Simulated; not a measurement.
## MoSi2P4 bilayer (AB) in a perpendicular field

What dipole does a perpendicular field induce in the MoSi2P4 bilayer (AB), and does the gap follow? A positive field points along +c.

Calculated with an electronic-structure code; plane-wave DFT, PBEsol-D3(BJ), built-in PAW, in the first sound run; inputs show where later runs differ.

### Step 1. Starting point

The cell holds 14 atoms: 8 P, 4 Si and 2 Mo. Cell: a = 3.480 Å, b = 3.480 Å, c = 70.427 Å, α = 90.0°, β = 90.0°, γ = 120.0°. Regions: layer 1: MoSi2P4, 7 atoms (4 P, 2 Si and 1 Mo); layer 2: MoSi2P4, 7 atoms (4 P, 2 Si and 1 Mo). Vacuum lies along c.

Structure file:

```cif
data_structure
_symmetry_space_group_name_H-M 'P 1'
_symmetry_Int_Tables_number 1
_cell_length_a 3.4800
_cell_length_b 3.4800
_cell_length_c 70.4274
_cell_angle_alpha 90.000
_cell_angle_beta 90.000
_cell_angle_gamma 120.000
_cell_volume 738.64
loop_
_atom_site_label
_atom_site_type_symbol
_atom_site_fract_x
_atom_site_fract_y
_atom_site_fract_z
_atom_site_occupancy
P1 P 0.00000 0.00000 0.35994 1
Si2 Si 0.33333 0.66667 0.36910 1
P3 P 0.33333 0.66667 0.39906 1
Mo4 Mo 0.00000 0.00000 0.41861 1
P5 P 0.33333 0.66667 0.43817 1
Si6 Si 0.33333 0.66667 0.46813 1
P7 P 0.00000 0.00000 0.47728 1
P8 P 0.33333 0.66667 0.52272 1
Si9 Si 0.66667 0.33333 0.53187 1
P10 P 0.66667 0.33333 0.56183 1
Mo11 Mo 0.33333 0.66667 0.58139 1
P12 P 0.66667 0.33333 0.60094 1
Si13 Si 0.66667 0.33333 0.63090 1
P14 P 0.33333 0.66667 0.64006 1
```

### Step 2. Relaxing the slab

The starting cell is a guess, so the in-plane lattice and the atoms are relaxed first, with the slab cut off from its images along the normal.

input.yaml reads:

```yaml
crystal:
  lattice:
    - [3.48, 0.0, 0.0]
    - [-1.74, 3.0137684052, 0.0]
    - [0.0, 0.0, 70.4274456885]
  atoms:
    - { symbol: P, position: [0.0, 0.0, 0.3599449015] }
    - { symbol: Si, position: [0.3333333333, 0.6666666667, 0.3690952794] }
    - { symbol: P, position: [0.3333333333, 0.6666666667, 0.3990551903] }
    - { symbol: Mo, position: [0.0, 0.0, 0.4186132428] }
    - { symbol: P, position: [0.3333333333, 0.6666666667, 0.4381712953] }
    - { symbol: Si, position: [0.3333333333, 0.6666666667, 0.4681312063] }
    - { symbol: P, position: [0.0, 0.0, 0.4772815841] }
    - { symbol: P, position: [0.3333333333, 0.6666666667, 0.5227184159] }
    - { symbol: Si, position: [0.6666666667, 0.3333333333, 0.5318687937] }
    - { symbol: P, position: [0.6666666667, 0.3333333333, 0.5618287047] }
    - { symbol: Mo, position: [0.3333333333, 0.6666666667, 0.5813867572] }
    - { symbol: P, position: [0.6666666667, 0.3333333333, 0.6009448097] }
    - { symbol: Si, position: [0.6666666667, 0.3333333333, 0.6309047206] }
    - { symbol: P, position: [0.3333333333, 0.6666666667, 0.6400550985] }
  periodic: [true, true, false]
kpoints:
  mp_grid: { grid: [12, 12, 1] }
hamiltonian:
  xc: pbesol
  dispersion: d3bj
scf:
  occupations: { method: fermi_dirac, width: 0.05 }
  convergence: { dr2_threshold: 1.0e-09 }
relax:
  f_tol: 0.004
  max_steps: 90
  cell: {}
output:
  write_potential: true
  write_density: true
  volumetric_format: npy
```

Started as:

```
dft run input.yaml --threads 8 --pin off --max-ram 12288MiB --backend cpu --events-out ev --progress --plain --runs-dir out
```

Numbers of over 12 decimals in the logs are rounded to 6 here.

The log of the run:

```text
Warning: relax.cell: scf.convergence.dr2_threshold = 1e-9 eV is looser than the 1.58421035283e-10 eV advised for a relaxation that steers and ends on the stress (1e-10 eV for each atom of the cell: 14, times the square of relax.cell.stress_2d_tol = 0.05 N/m over 29.7 Å (the atoms' height at the walk's start and 5 Å past either face), 1.682e-2 GPa, over a crystal's default 0.05). What an SCF threshold leaves in a stress goes as its square root, and in the free energy as the threshold itself, and one threshold admits the most on a small cell: [figures from the program's tests cut] Set scf.convergence.dr2_threshold to 1.58421035283e-10 eV or tighter. [rest of the remark cut]
Engine: dft, x86_64-unknown-linux-gnu
Pseudopotentials: kind: paw
Pseudopotential: P, paw, valence charge 5, recommended cutoff 420 eV (normal), P.paw
Pseudopotential: Si, paw, valence charge 4, recommended cutoff 420 eV (normal), Si.paw
Pseudopotential: Mo, paw, valence charge 14, recommended cutoff 420 eV (normal), Mo.paw
Functional definition: PBEsol
  exchange = pbesol_x
  correlation = pbesol_c
Crystal: 14 atoms, lattice volume = 738.637 Å³
Basis set: ecut = 420 eV, 14401 PW (Γ), exchange–correlation on 48×48×960 points (8 copies of the dense FFT grid, shifted against one another)
Bands: 56, of which v1, the nominal top of the filled ones, is band 42 counted from 1 (41 counted from 0)
Symmetry: 6 space group operations
Space group: P3m1 (ITA 156), of the structure as read, at distance tolerance 9.0e-5 Å
k-points: 19 of 144 (time reversal used)
Non-local potential: P, projectors of the file, l = 0: 2, l = 1: 2, l = 2: 2
Non-local potential: Si, projectors of the file, l = 0: 2, l = 1: 2, l = 2: 2
Non-local potential: Mo, projectors of the file, l = 0: 3, l = 1: 2, l = 2: 2, l = 3: 1
PAW form: soft (Blöchl's): semilocal exchange-correlation on the pseudo side does not see the compensation charge
PAW frozen core: P, regenerated for the run's functional, and the local potential with it (the file was generated under x = pbe(κ = 0.804, μ = 0.219515), c = pbe(β = 0.066725))
PAW frozen core: Si, regenerated for the run's functional, and the local potential with it (the file was generated under x = pbe(κ = 0.804, μ = 0.219515), c = pbe(β = 0.066725))
PAW frozen core: Mo, regenerated for the run's functional, and the local potential with it (the file was generated under x = pbe(κ = 0.804, μ = 0.219515), c = pbe(β = 0.066725))
PAW one-centre angular grid: P, 110 points (default); XC on 64 Gauss nodes
PAW one-centre angular grid: Si, 110 points (default); XC on 64 Gauss nodes
PAW one-centre angular grid: Mo, 590 points (default); XC on 64 Gauss nodes
Initial density: superposition of atomic densities (neutral atoms: chi_scale 0, normalization atom), corrected by the library's trained network
Initial wavefunctions: pseudopotential atomic-orbital guess
Functional: x = pbesol(κ = 0.804, μ = 0.123457), c = pbesol(β = 0.046)
SCF iter   1: F=—  HF=-18207.096350 eV  |F-HF|=—  |Δ(HF+E_count)|=         —  Δρ=5.78e-3  dr2=2.35e0  ethr=1.77e-3  ⟨swp⟩=15.3  Hψ=8653  notcnv=0  defer=18
preconditioner: auto → LDOS  [metal: Δε(μ)=0.066 eV  Ē_g=8.191 eV  σ=0.050 eV  W_gap=0.31  n_scr=42 (ndim 8)  ℏωp=11.3 eV  f_vac=0.662  D(μ)=0.85/eV (n_scr^D=10)  β→1.0]
SCF iter   2: F=—  HF=-18211.707291 eV  |F-HF|=—  |Δ(HF+E_count)|=    4.61e0  Δρ=2.83e-2  dr2=1.54e2  ethr=1.77e-3  ⟨swp⟩=6.9  Hψ=2827  notcnv=0  defer=102  recentre
SCF iter   3: F=—  HF=-18206.968914 eV  |F-HF|=—  |Δ(HF+E_count)|=    4.74e0  Δρ=3.72e-3  dr2=1.07e0  ethr=1.77e-3  ⟨swp⟩=5.9  Hψ=2934  notcnv=0  defer=90
SCF iter   4: F=—  HF=-18206.858445 eV  |F-HF|=—  |Δ(HF+E_count)|=   1.10e-1  Δρ=1.53e-3  dr2=1.12e-1  ethr=1.27e-3  ⟨swp⟩=4.4  Hψ=1711  notcnv=0  defer=67
SCF iter   5: F=—  HF=-18206.852971 eV  |F-HF|=—  |Δ(HF+E_count)|=   5.47e-3  Δρ=6.79e-4  dr2=2.15e-2  ethr=1.34e-4  ⟨swp⟩=3.4  Hψ=2124  notcnv=0  defer=78
SCF iter   6: F=—  HF=-18206.850475 eV  |F-HF|=—  |Δ(HF+E_count)|=   2.50e-3  Δρ=3.85e-4  dr2=1.64e-3  ethr=2.56e-5  ⟨swp⟩=2.6  Hψ=1746  notcnv=0  defer=78
SCF iter   7: F=—  HF=-18206.850572 eV  |F-HF|=—  |Δ(HF+E_count)|=   9.68e-5  Δρ=2.62e-4  dr2=1.36e-3  ethr=1.96e-6  ⟨swp⟩=3.5  Hψ=2260  notcnv=0  defer=78
SCF iter   8: F=—  HF=-18206.850381 eV  |F-HF|=—  |Δ(HF+E_count)|=   1.90e-4  Δρ=4.90e-5  dr2=3.00e-5  ethr=1.62e-6  ⟨swp⟩=2.6  Hψ=1566  notcnv=0  defer=78
SCF iter   9: F=—  HF=-18206.850457 eV  |F-HF|=—  |Δ(HF+E_count)|=   7.58e-5  Δρ=2.31e-5  dr2=5.26e-6  ethr=3.57e-8  ⟨swp⟩=3.1  Hψ=2309  notcnv=0  defer=78
SCF iter  10: F=—  HF=-18206.850579 eV  |F-HF|=—  |Δ(HF+E_count)|=   1.22e-4  Δρ=7.82e-6  dr2=1.42e-6  ethr=6.26e-9  ⟨swp⟩=3.3  Hψ=2147  notcnv=0  defer=78
SCF iter  11: F=—  HF=-18206.850579 eV  |F-HF|=—  |Δ(HF+E_count)|=   1.89e-7  Δρ=4.17e-6  dr2=5.34e-7  ethr=1.69e-9  ⟨swp⟩=2.9  Hψ=1858  notcnv=0  defer=78
SCF iter  12: F=—  HF=-18206.850579 eV  |F-HF|=—  |Δ(HF+E_count)|=   2.79e-8  Δρ=1.62e-6  dr2=2.81e-8  ethr=6.36e-10  ⟨swp⟩=2.9  Hψ=1780  notcnv=0  defer=78
SCF iter  13: F=—  HF=-18206.850579 eV  |F-HF|=—  |Δ(HF+E_count)|=   2.87e-8  Δρ=8.11e-7  dr2=1.04e-8  ethr=3.35e-11  ⟨swp⟩=3.3  Hψ=2336  notcnv=0  defer=78
SCF iter  14: F=—  HF=-18206.850579 eV  |F-HF|=—  |Δ(HF+E_count)|=   4.17e-9  Δρ=3.11e-7  dr2=1.24e-9  ethr=1.23e-11  ⟨swp⟩=2.5  Hψ=1741  notcnv=0  defer=78
SCF iter  15: F=-18206.850579 eV  HF=-18206.850579 eV  |F-HF|=2.10e-9  |Δ(HF+E_count)|=   2.25e-9  Δρ=1.30e-7  dr2=2.70e-10  ethr=1.19e-12  ⟨swp⟩=11.9  Hψ=8376  notcnv=0
SCF 1 converged in 15 iterations: F = -18206.850579 eV  dr2 = 2.70e-10
  greatest PAW one-centre occupation: 0.999 electrons in one spin orbital (limit 2), on the Mo atom at site 3 (counted from 0), in its partial waves of l = 0
relax step   1: F+E_penalty+E_count = -18206.85057898 eV  Δ(F+E_penalty+E_count) = +0.000e0 eV  max|allowed force component| = 3.366e0 eV/Å  Δτ_max = 0.0000 Å  P = +11.562 N/m  Ω = 738.637 Å³  fix = [c, alpha, beta]  reactions: c +0.000 N/m  (15 SCF iters, accepted)
Crystal: 14 atoms, lattice volume = 735.642 Å³
Basis set: ecut = 420 eV, 14329 PW (Γ), exchange–correlation on 48×48×960 points (8 copies of the dense FFT grid, shifted against one another)
Initial density: handed on by an earlier stage of this run
Initial wavefunctions: those handed on with the density
iter 1 solved again at ethr=4.28e-4 eV; its pass at ethr=3.10e-3 eV (dr2=3.60e-1 eV) is discarded
SCF iter   1: F=—  HF=-18209.161439 eV  |F-HF|=—  |Δ(HF+E_count)|=         —  Δρ=5.16e-3  dr2=3.42e-1  ethr=4.28e-4  ⟨swp⟩=3.4  Hψ=8352  notcnv=0
[...]
relax step   6: F+E_penalty+E_count = -18210.37620202 eV  Δ(F+E_penalty+E_count) = -2.681e-2 eV  max|allowed force component| = 7.256e-2 eV/Å  Δτ_max = 0.1285 Å  P = +0.113 N/m  Ω = 696.551 Å³  energy of the carried Pulay correction = +2.917e-3 eV  fix = [c, alpha, beta]  reactions: c +0.000 N/m  (16 SCF iters, accepted)
[...]
relax step   7: F+E_penalty+E_count = -18210.37704217 eV  Δ(F+E_penalty+E_count) = -8.401e-4 eV  max|allowed force component| = 1.380e-1 eV/Å  Δτ_max = 0.0538 Å  P = +0.223 N/m  Ω = 697.274 Å³  energy of the carried Pulay correction = +2.866e-3 eV  fix = [c, alpha, beta]  reactions: c +0.000 N/m  (14 SCF iters, accepted)
[...]
relax step   8: F+E_penalty+E_count = -18210.37881488 eV  Δ(F+E_penalty+E_count) = -1.773e-3 eV  max|allowed force component| = 2.547e-3 eV/Å  Δτ_max = 0.0119 Å  P = +0.003 N/m  Ω = 696.860 Å³  energy of the carried Pulay correction = +2.895e-3 eV  fix = [c, alpha, beta]  reactions: c +0.000 N/m  (11 SCF iters, accepted)
Initial wavefunctions: pseudopotential atomic-orbital guess (no wavefunctions were taken with the density)
iter 1 solved again at ethr=2.21e-7 eV; its pass at ethr=3.10e-3 eV (dr2=1.85e-4 eV) is discarded
SCF iter   1: F=—  HF=-18210.377091 eV  |F-HF|=—  |Δ(HF+E_count)|=         —  Δρ=3.23e-5  dr2=8.09e-7  ethr=2.21e-7  ⟨swp⟩=6.8  Hψ=14347  notcnv=0
preconditioner: auto → Resta (q_TF=auto, 1.918 Å⁻¹)  ε∞=3.1  [insulator: Δε(μ)=0.713 eV  Ē_g=8.087 eV  σ=0.050 eV  W_gap=1.00  n_scr=42 (ndim 8)  ℏωp=11.6 eV  f_vac=0.638  D(μ)=0.00/eV (n_scr^D=0)  ε∞_Penn≈3.1  vacuum switching on, ρ_ref=4.7e-3 e/Å³]
SCF iter   2: F=—  HF=-18210.376874 eV  |F-HF|=—  |Δ(HF+E_count)|=   2.17e-4  Δρ=1.64e-5  dr2=2.20e-7  ethr=9.64e-10  ⟨swp⟩=3.5  Hψ=2661  notcnv=0
SCF iter   3: F=—  HF=-18210.376875 eV  |F-HF|=—  |Δ(HF+E_count)|=   7.13e-7  Δρ=4.89e-6  dr2=4.36e-7  ethr=2.62e-10  ⟨swp⟩=3.0  Hψ=2177  notcnv=0
SCF iter   4: F=—  HF=-18210.376875 eV  |F-HF|=—  |Δ(HF+E_count)|=   4.38e-8  Δρ=9.82e-7  dr2=2.05e-8  ethr=2.62e-10  ⟨swp⟩=3.1  Hψ=1945  notcnv=0
SCF iter   5: F=—  HF=-18210.376875 eV  |F-HF|=—  |Δ(HF+E_count)|=  4.40e-10  Δρ=5.30e-7  dr2=1.11e-9  ethr=2.44e-11  ⟨swp⟩=2.7  Hψ=1896  notcnv=0
SCF iter   6: F=—  HF=-18210.376875 eV  |F-HF|=—  |Δ(HF+E_count)|=  8.62e-10  Δρ=2.09e-7  dr2=1.97e-9  ethr=1.19e-12  ⟨swp⟩=18.5  Hψ=9770  notcnv=0
SCF iter   7: F=-18210.376875 eV  HF=-18210.376875 eV  |F-HF|=4.66e-10  |Δ(HF+E_count)|=  4.18e-10  Δρ=8.81e-8  dr2=1.44e-10  ethr=1.19e-12  ⟨swp⟩=8.7  Hψ=7092  notcnv=0
SCF 9 converged in 7 iterations: F = -18210.376875 eV  dr2 = 1.44e-10
relax step   9: F+E_penalty+E_count = -18210.37687469 eV  Δ(F+E_penalty+E_count) = +1.940e-3 eV  max|allowed force component| = 2.548e-3 eV/Å  Δτ_max = 0.0000 Å  P = -0.036 N/m  Ω = 696.860 Å³  fix = [c, alpha, beta]  reactions: c -0.000 N/m  stress off target by 3.61e-2 N/m on what of the cell is left free  SCF on the basis re-selected at this cell (its energy is not comparable with the rows above)  (7 SCF iters)
basis re-selected at this cell: Δ(F+E_penalty+E_count) = +1.940e-3 eV, ΔP = -0.039 N/m vs the last step (what re-selecting the basis moved, of the pressure what is left beyond the Pulay correction that the steps carried, after the strain that the cell walked since its last selection, with what the two solves' SCF thresholds leave and, on support functions, any second-order correction that the steps lacked; it is no m [...]
WARN: The output density's exchange-correlation potential varies sharply where the density is thin. Do not read a vacuum level from v_tot or v_xc, or from such a field of the output density. On a cell that repeats whose density bears no net charge and no dipole along the vacuum's axis use v_es (v_loc + v_h of the components); under efield.dipole_correction with no amplitude use v_es + v_field, which holds any externa [...]
SCF converged after 7 iterations
Free energy (F): -18210.376875 eV
Harris-Foulkes:  -18210.376875 eV  (|F-HF|=4.66e-10)
Internal energy: -18210.376848 eV  (E = F + TS)
E sigma→0 (E₀):  -18210.376861 eV
Entropy (-TS):   -0.000027 eV (-0.002 meV/atom)
Fermi energy:    -4.814323 eV
--- Per-component energies (eV) ---
  E_band       = -1466.775268
  E_kinetic    = 1626.062231
  E_local      = -638263.034867  (includes V_loc(G=0)·N_el)
  E_nonlocal   = 667.295176
  E_hartree    = 318003.051781
  E_xc         = -1080.293267
  E_vxc        = -1141.091573  (∫ρ·V_xc dr)
  E_paw        = -12717.434672  (= ΣΔE_a)
  E_vpaw       = -362.110997  (= ΣTr[D̂ρ^β])
  E_aug_tail   = 0.000126  (compensation charges beyond the density's cutoff)
  E_ewald      = 313557.734628
  E_disp       = -4.671595  (pairwise vdW)
  E_core_change = 0.913610  (= ΣΔE_core)
  E_smearing   = -0.000027  (= −TS)
  E_closure    = -0.000000  (closes the sum)
  Σ components = -18210.376875   (vs F -18210.376875, Δ=0.00e0)
--- Forces (eV/Å), atoms counted from 1 ---
  atom   1  P      0.00000000    -0.00000000    -0.00143567
  atom   2  Si     0.00000000     0.00000000    -0.00062363
  atom   3  P     -0.00000000    -0.00000000     0.00053079
  atom   4  Mo     0.00000000    -0.00000000     0.00008706
  atom   5  P      0.00000000    -0.00000000    -0.00001914
  atom   6  Si     0.00000000     0.00000000     0.00131203
  atom   7  P      0.00000000    -0.00000000     0.00110824
  atom   8  P      0.00000000    -0.00000000    -0.00031107
  atom   9  Si     0.00000000     0.00000000    -0.00138020
  atom  10  P      0.00000000    -0.00000000     0.00076992
  atom  11  Mo     0.00000000    -0.00000000    -0.00254735
  atom  12  P      0.00000000    -0.00000000     0.00037354
  atom  13  Si     0.00000000     0.00000000     0.00060809
  atom  14  P      0.00000000    -0.00000000     0.00152999
  max |Σ_I F_I| component: 2.59e-6 eV/Å
--- 2D stress c σ (N/m, compression-positive) ---
       -0.036111      -0.000000       0.000000
       -0.000000      -0.036111       0.000000
        0.000000       0.000000      -0.000000
  P = ½ c Tr σ = -0.0361 N/m
--- Band table (eV; the first three rows and the last of 19) ---
  k-point 0: bands = [... 38 lower, -5.8598, -5.8598, -5.8542, -5.1545, -2.5882, -2.5882, -2.5354, -2.5354, ... 10 higher]
  k-point 1: bands = [... 38 lower, -6.0652, -6.0631, -5.8064, -5.2506, -2.8331, -2.7763, -2.6162, -2.5180, ... 10 higher]
  k-point 2: bands = [... 38 lower, -6.4575, -6.1545, -5.9400, -5.6228, -3.3163, -3.2137, -3.1725, -2.8983, ... 10 higher]
  k-point 18: bands = [... 38 lower, -6.3636, -6.3050, -5.5091, -5.4395, -4.4420, -4.4024, -4.2281, -3.9615, ... 10 higher]
  the weakly bound empty levels are not read free of the cell's end (no_gap_told)
--- Relaxed structure (8 steps of the walk, 8 accepted, 1 SCFs on fresh bases) ---
  F+E_penalty+E_count = -18210.37687469 eV   max|allowed force component| = 2.548e-3 eV/Å   (the final SCF, on the basis selected at the relaxed cell)
  cell:  # Å, volume = 696.8604 Å³
    - [3.380155, -3.695012976173108e-18, 0]
    - [-1.690077, 2.927300, 0]
    - [0, 0, 70.4274456885]
  atoms:
    - { symbol: P, position: [5.22884973075653e-17, -7.552537548908458e-19, 0.346600] }
    - { symbol: Si, position: [0.333333, 0.666667, 0.361576] }
    - { symbol: P, position: [0.333333, 0.666667, 0.393221] }
    - { symbol: Mo, position: [4.611402264356664e-17, -7.552537548908441e-19, 0.413513] }
    - { symbol: P, position: [0.333333, 0.666667, 0.433819] }
    - { symbol: Si, position: [0.333333, 0.666667, 0.465397] }
    - { symbol: P, position: [3.9960146706114e-17, -7.552537548908423e-19, 0.480398] }
    - { symbol: P, position: [0.333333, 0.666667, 0.519651] }
    - { symbol: Si, position: [0.666667, 0.333333, 0.534601] }
    - { symbol: P, position: [0.666667, 0.333333, 0.566194] }
    - { symbol: Mo, position: [0.333333, 0.666667, 0.586473] }
    - { symbol: P, position: [0.666667, 0.333333, 0.606764] }
    - { symbol: Si, position: [0.666667, 0.333333, 0.638408] }
    - { symbol: P, position: [0.333333, 0.666667, 0.653384] }
```

Wall time 2.1 min (8 threads of AMD EPYC 7B13 (Zen 3), shared host); peak memory 2.2 GiB; 17 min of CPU time.

Relaxation path:

| step | energy less that of the first step (eV) | largest force component (eV/Å) | volume (Å³) |
| --- | --- | --- | --- |
| 1 | 0.0000 | 3.3659 | 738.64 |
| 2 | -2.2396 | 1.9392 | 735.64 |
| 3 | -3.1005 | 0.6993 | 722.11 |
| 4 | -3.3857 | 0.1457 | 707.04 |
| 5 | -3.4988 | 0.1224 | 698.77 |
| 6 | -3.5256 | 0.0726 | 696.55 |
| 7 | -3.5265 | 0.1380 | 697.27 |
| 8 | -3.5282 | 0.0025 | 696.86 |
| 9* | -3.5263 | 0.0025 | 696.86 |

Relaxation steps marked * repeat the geometry before them on a plane-wave basis chosen anew for their cell, so energy and pressure can jump there.

The run keeps the 6 symmetry operations that it works with, so distortions that break them were not tested.

| cell as run | before | after | change |
| --- | --- | --- | --- |
| a (Å) | 3.480 | 3.380 | -2.9 % |
| b (Å) | 3.480 | 3.380 | -2.9 % |

The atoms that moved most (Å, along periodic axes as changes of fractional coordinates times the final cell, across vacuum about the mean position):

| atom | dx | dy | dz | length |
| --- | --- | --- | --- | --- |
| P1 | 0.000 | 0.000 | -0.940 | 0.940 |
| P14 | 0.000 | 0.000 | 0.939 | 0.939 |
| Si2 | 0.000 | 0.000 | -0.530 | 0.530 |
| Si13 | 0.000 | 0.000 | 0.528 | 0.528 |
| P3 | 0.000 | 0.000 | -0.411 | 0.411 |
| P12 | 0.000 | 0.000 | 0.410 | 0.410 |
| Mo4 | 0.000 | 0.000 | -0.359 | 0.359 |
| Mo11 | 0.000 | 0.000 | 0.358 | 0.358 |

The lattice constant a goes from 3.480 to 3.380 Å.

[end of part 1 of 4]

[Logs are printed without paths, hosts, clocks, repeated set-up lines and the standing remarks that a program may print on its own settings, such as how far it seeks lower states.]

[Hosts, paths, dates, database ids (printed as entryN), source tags and the programs' standing remarks are cut or masked in the printed files.]

[Maps of the electrostatic potential energy from the program leave out the sawtooth potential of an applied field or a dipole correction, so their vacuum need not be flat; planar profiles and work functions include it.]
